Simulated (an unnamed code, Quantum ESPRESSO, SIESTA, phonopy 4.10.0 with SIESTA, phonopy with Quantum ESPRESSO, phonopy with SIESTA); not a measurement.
# Cs3SeI (Pm-3m): what a setting does to phonons from forces, part 3 of 3

Wanted: convergence of finite-displacement phonons of Cs3SeI (Pm-3m).

Quantum ESPRESSO 7.5; DFT LDA, scalar-relativistic, plane waves, JTH PAW pseudopotentials (first level; the others are named where they enter).

So far, highest optical zone-centre mode (no LO-TO term) (cm⁻¹): step 5 (force constants by phonopy, Quantum ESPRESSO LDA (own cell)) 128; step 7 (force constants by phonopy, basis TZP) 154; step 10 (from forces to phonons, basis SZ) 161; step 13 (from forces to phonons, basis SZP) 161; step 16 (force constants by phonopy, basis DZ) 158.

The structure was built from a prototype and need not be the compound's stable phase.

**18. Displaced cells, basis DZP**

Strictly confined atomic orbitals (DZP) keep the basis small; forces then carry an error of the basis and a ripple from the real-space grid.

This step: DFT LDA, numerical atomic orbitals (DZP), PseudoDojo norm-conserving pseudopotentials converted to PSML (SIESTA 5.4.2).

forces.py

```python
import os
import numpy as np
from ase.io import read, write
from ase.units import Rydberg
from ase.calculators.siesta import Siesta
from ase.calculators.siesta.parameters import Species
from glob import glob

def calculator(label):
    return Siesta(label='siesta', directory=label, command='mpirun -n 4 siesta < PREFIX.fdf > PREFIX.out', xc='PW92', basis_set='DZP',
                  energy_shift=0.01 * Rydberg, mesh_cutoff=800 * Rydberg, spin='non-polarized', pseudo_path=os.path.abspath('pseudo'), symlink_pseudos=True,
                  species=[Species(symbol=e, basis_set='DZP', pseudopotential=e + '.psml') for e in ['I', 'Se', 'Cs']],
                  fdf_arguments={'kgrid.MonkhorstPack': ['4 0 0 0.0', '0 4 0 0.0', '0 0 4 0.0'], 'SCF.DM.Tolerance': 1e-6, 'MaxSCFIterations': 200, 'SCF.MustConverge': True,
                                 'ElectronicTemperature': '0.01 eV', 'SCF.Mixer.Weight': 0.2, 'SCF.Mixer.History': 8, 'Diag.ParallelOverK': True,
                                 'Grid.CellSampling': ['0.5 0.5 0.0', '0.5 0.0 0.5', '0.0 0.5 0.5']})

forces = []
for name in sorted(glob('POSCAR-*')):
    atoms = read(name, format='vasp')
    atoms.calc = calculator(name.replace('POSCAR', 'disp'))
    forces.append(atoms.get_forces())
    print(name, 'energy', round(atoms.get_potential_energy(), 6), 'eV  largest force', round(float(abs(forces[-1]).max()), 5), 'eV/A', flush=True)
np.save('forces.npy', np.array(forces))
```

POSCAR

```
I  Se Cs
 1.0000000000000000
     6.6198800999999978    0.0000000000000000    0.0000000000000000
     0.0000000000000000    6.6198800999999978    0.0000000000000000
     0.0000000000000000    0.0000000000000000    6.6198800999999978
 I   Se  Cs 
   1   1   3
Direct
  0.0000000000000000  0.0000000000000000  0.0000000000000000
  0.4999999999999999  0.4999999999999999  0.4999999999999999
  0.4999999999999999  0.4999999999999999  0.0000000000000000
  0.4999999999999999  0.0000000000000000  0.4999999999999999
  0.0000000000000000  0.4999999999999999  0.4999999999999999
```

displace.py

```python
import phonopy
from phonopy.interface.calculator import read_crystal_structure, write_supercells_with_displacements

cell, info = read_crystal_structure('POSCAR', interface_mode='vasp')
ph = phonopy.Phonopy(cell, supercell_matrix=[1, 1, 1], primitive_matrix='P')
ph.generate_displacements(distance=0.02)
write_supercells_with_displacements('vasp', ph.supercell, ph.supercells_with_displacements)
ph.save('phonopy_disp.yaml')
print(len(ph.supercells_with_displacements), 'displaced supercells of', len(ph.supercell), 'atoms')
```

Command:

```
> python displace.py
> python forces.py
```

The program printed:

```text
POSCAR-001 energy -5565.237999 eV  largest force 0.00566 eV/A
POSCAR-002 energy -5565.237141 eV  largest force 0.08509 eV/A
POSCAR-003 energy -5565.237558 eV  largest force 0.07107 eV/A
```

The largest force components lie between 0.0057 and 0.085 eV/Å.

**19. Force constants by phonopy, basis DZP**

phonons.py

```python
import numpy as np
import phonopy

ph = phonopy.load('phonopy_disp.yaml', produce_fc=False, is_nac=False)
f = np.load('forces.npy')
ph.forces = f - f.mean(axis=1, keepdims=True)
ph.produce_force_constants()
ph.symmetrize_force_constants()
ph.run_qpoints([[0, 0, 0]])
print('THz', np.round(ph.qpoints.frequencies[0], 3))
ph.set_irreps([0, 0, 0], degeneracy_tolerance=0.05)
ph.show_irreps()
```

Command:

```
> python phonons.py
```

The program printed:

```text
THz [-1.591 -1.591 -1.591 -0.782 -0.782 -0.782 -0.    -0.     0.     1.322
  1.322  1.322  4.619  4.619  4.619]

-------------------------------
  Irreducible representations
-------------------------------
q-point: [0. 0. 0.]
Point group: m-3m
Point group at q-point: m-3m

Original rotation matrices:

     1         2         3         4         5         6
 --------  --------  --------  --------  --------  --------
  1  0  0  -1  0  0   0 -1  0   0  1  0  -1  0  0   1  0  0
  0  1  0   0 -1  0   1  0  0  -1  0  0   0 -1  0   0  1  0
  0  0  1   0  0 -1   0  0  1   0  0 -1   0  0  1   0  0 -1

     7         8         9        10        11        12
 --------  --------  --------  --------  --------  --------
[...]
13        14        15        16        17        18
 --------  --------  --------  --------  --------  --------
[...]
37        38        39        40        41        42
[...]
43        44        45        46        47        48
[...]
Transformation matrix:

 1.000  0.000  0.000
 0.000  1.000  0.000
[...]
C2        sgd       C3        S6        C4        S4
[...]
C3        S6        C2        sgd       C3        S6
[...]
C4        S4        C3        S6        C4        S4
[...]
C3        S6        C2        sgd       C3        S6
 --------  --------  --------  --------  --------  --------
[...]
C2        sgd       C3        S6        C4        S4
 --------  --------  --------  --------  --------  --------
[...]
0  0 -1   0  0  1   0  0 -1   0  0  1   0  0 -1   0  0  1
  0 -1  0   0  1  0  -1  0  0   1  0  0   0  1  0   0 -1  0

Character table:

  1 (  -1.591): T2u
    ( 3,   0.0) ( 3, 180.0) ( 1, 180.0) ( 1,   0.0) ( 1, 180.0) ( 1,   0.0)
    ( 1, 180.0) ( 1,   0.0) ( 1, 180.0) ( 1,   0.0) ( 1,   0.0) ( 1, 180.0)
    ( 1, 180.0) ( 1,   0.0) ( 1,   0.0) ( 1, 180.0) ( 0,   0.0) ( 0,   0.0)
[...]
4 (  -0.782): T1u
[...]
7 (  -0.000): T1u
[...]
10 (   1.322): T1u
[...]
13 (   4.619): T1u
[...]
( 0,   0.0) ( 0,   0.0) ( 1, 180.0) ( 1,   0.0) ( 0,   0.0) ( 0,   0.0)
    ( 1, 180.0) ( 1,   0.0) ( 0,   0.0) ( 0,   0.0) ( 1,   0.0) ( 1, 180.0)
```

The highest optical mode goes from 128 cm⁻¹ in the first run to 154 cm⁻¹ in the same cell.

**20. The two compared: Quantum ESPRESSO LDA JTH PAW 40 (own cell) and SIESTA LDA DZP**

Worked out from the results:

```
root-mean-square difference : 20.35 cm⁻¹
largest difference          : 26.23 cm⁻¹
```

Optical modes, paired by symmetry label. Frequencies side by side, by row:

```tsv
q (reciprocal lattice)	mode	Quantum ESPRESSO LDA JTH PAW 40 (own cell) (cm⁻¹)	SIESTA LDA DZP (cm⁻¹)
0 0 0	1	-37.97	-26.08
0 0 0	2	-37.97	-26.08
0 0 0	3	-37.97	-26.08
0 0 0	4	-29.72	-53.08
0 0 0	5	-29.72	-53.08
0 0 0	6	-29.72	-53.08
0 0 0	10	27.33	44.11
0 0 0	11	27.33	44.11
0 0 0	12	27.33	44.11
0 0 0	13	127.8	154.1
0 0 0	14	127.8	154.1
0 0 0	15	127.8	154.1
```

The largest difference on the solved modes is 26.2 cm⁻¹, 21 % of the first level's highest frequency, on a mode that goes from 128 to 154 cm⁻¹.

**21. All levels side by side**

Results are set side by side.

Optical modes at the zone centre, no LO-TO term. Levels:

```tsv
level	volume (Å³/atom)	highest (cm⁻¹)	median (cm⁻¹)	lowest optical (cm⁻¹)	imaginary modes
Quantum ESPRESSO LDA JTH PAW 40 (own cell)	58.02	127.8	-1.2	-38	6
SIESTA LDA TZP	58.02	154	10.3	-52	6
SIESTA LDA SZ	58.02	161.4	12.9	-37.9	6
SIESTA LDA SZP	58.02	160.7	6	-55.4	6
SIESTA LDA DZ	58.02	158.2	18.5	-36.5	6
SIESTA LDA DZP	58.02	154.1	9	-53.1	6
```

The highest mode spans 127.8 to 161.4 cm⁻¹ over the rows.

**22. Results**

```
space group after relaxation                                                : Pm-3m
highest and lowest optical mode, Quantum ESPRESSO LDA JTH PAW 40 (own cell) : 128 and -38 cm⁻¹
highest and lowest optical mode, SIESTA LDA TZP                             : 154 and -52 cm⁻¹
highest and lowest optical mode, SIESTA LDA SZ                              : 161 and -38 cm⁻¹
highest and lowest optical mode, SIESTA LDA SZP                             : 161 and -55 cm⁻¹
highest and lowest optical mode, SIESTA LDA DZ                              : 158 and -36 cm⁻¹
highest and lowest optical mode, SIESTA LDA DZP                             : 154 and -53 cm⁻¹
highest optical zone-centre mode (no LO-TO term) (first level)              : 127.8 cm⁻¹
```

No other member holds the modes within 1 cm⁻¹ of SIESTA LDA TZP; the nearest moves one by 1.5 cm⁻¹, so the series doesn't show convergence. Against the plane-wave reference SIESTA LDA TZP misses by 16 % of its highest frequency (root mean square), an offset that the series doesn't resolve (program, basis, potentials). With Quantum ESPRESSO LDA the optical modes of Cs3SeI at the zone centre run from 38i to 128 cm⁻¹, so the structure is a saddle point at this level. Without the LO-TO term the highest polar mode is the transverse one. Every level has imaginary modes at the zone centre, so this structure is a saddle point. All members share one cell. These are harmonic frequencies at zero temperature: anharmonic shifts and linewidths and thermal expansion are left out. Spin-orbit coupling is left out, which can matter for the heavy elements here. The unnamed code's run uses PAW files made for PBE under another functional. The structure is a hypothetical one, built on a prototype.

[Host names and launcher messages were left out of these logs when they were recorded.]

[Logs are printed without paths, hosts, clocks, repeated set-up lines and the standing remarks that a program may print on its own settings, such as how far it seeks lower states.]

[Hosts, paths, dates, database ids (printed as entryN), source tags and the programs' standing remarks are cut or masked in the printed files.]
